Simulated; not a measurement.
## 1T-IrSTe bilayer, like faces together: dipole of the cell against applied field, fitted and tested on a withheld row

System: 1T-IrSTe bilayer, like faces together, 2 Te, 2 Ir and 2 S in the cell. Cell as run: a = 3.494, b = 3.494, c = 26.732 Å, angles 90.0, 90.0, 120.0°, 6 atoms. From the study “1T-IrSTe bilayer (like faces together) in a perpendicular field”.

Method: plane-wave DFT, PBE-D3(BJ), built-in PAW; response to a field along the normal, atoms held. The program's warnings: xc potential rough in thin density. There is no gap over 0.03 eV, with or without the field. The first relaxation ran with spin and lost its moment, and the later runs have none; other magnetic states were not tried. Spin-orbit coupling is left out, which matters for the bands of elements this heavy.

Computed values, one withheld:

```
applied field (V/Å)  dipole of the cell (e·Å)
               -0.2                   -0.1346
               -0.1                   -0.0675
                  0                   -0.0003
                0.1                         ?
                0.2                    0.1340
               0.35                    0.2348
```

Fit the rows given and predict the dipole of the cell at applied field = 0.1 V/Å.

**Law.** In a weak field the induced dipole is proportional to the field, so the points should lie on a straight line whose intercept is the permanent dipole. In symbols, p = c0 + c1 F, with dipole of the cell in e·Å.

**Fit.** Least squares on 5 rows: the means are 0.05 for F and 0.03328 for the value; the sums about the means are Sxx = 0.2 and Sxy = 0.13433. So c1 = Sxy/Sxx = 0.67165 and c0 = 0.03328 − c1 × 0.05 = -3.0250e-4.

```
applied field (V/Å)  computed       fit  computed − fit
               -0.2   -0.1346  -0.13463         0.00003
               -0.1   -0.0675  -0.06747        -0.00003
                  0   -0.0003  -0.00030         0.00000
                0.2    0.1340   0.13403        -0.00003
               0.35    0.2348   0.23477         0.00003
```

The slope, 0.672 e Å²/V, is the response of the cell; times 14.40 eV Å it is a polarisability volume α of 9.67 Å³. Over the cell's area of 10.57 Å², 4πα/A = 11.5 Å, which in a slab model is d (1 − 1/ε).

**Prediction.** At applied field = 0.1 V/Å the law predicts 0.06686 e·Å. The computed value is 0.0668 e·Å, within one unit of its last digit of the prediction. The row lies between fitted rows, so this is an interpolation. The miss is of the size of the rounding of the printed values.

Measured cost of this study's runs, whether or not they are used above (PBE-D3(BJ), TeIrS, 6 atoms, k-mesh 18×18×1, cutoff 420 eV), all on 4 threads of Intel Xeon Platinum 8488C (Sapphire Rapids), shared host:

| run | runs | wall time |
| --- | --- | --- |
| SCF, bands and DOS | 2 | 25 to 26 s each |
| SCF and bands | 4 | 14 to 15 s each |

[Logs are printed without paths, hosts, clocks, repeated set-up lines and the standing remarks that a program may print on its own settings, such as how far it seeks lower states.]

[Hosts, paths, dates, database ids (printed as entryN), source tags and the programs' standing remarks are cut or masked in the printed files.]

[Maps of the electrostatic potential energy from the program leave out the sawtooth potential of an applied field or a dipole correction, so their vacuum need not be flat; planar profiles and work functions include it.]
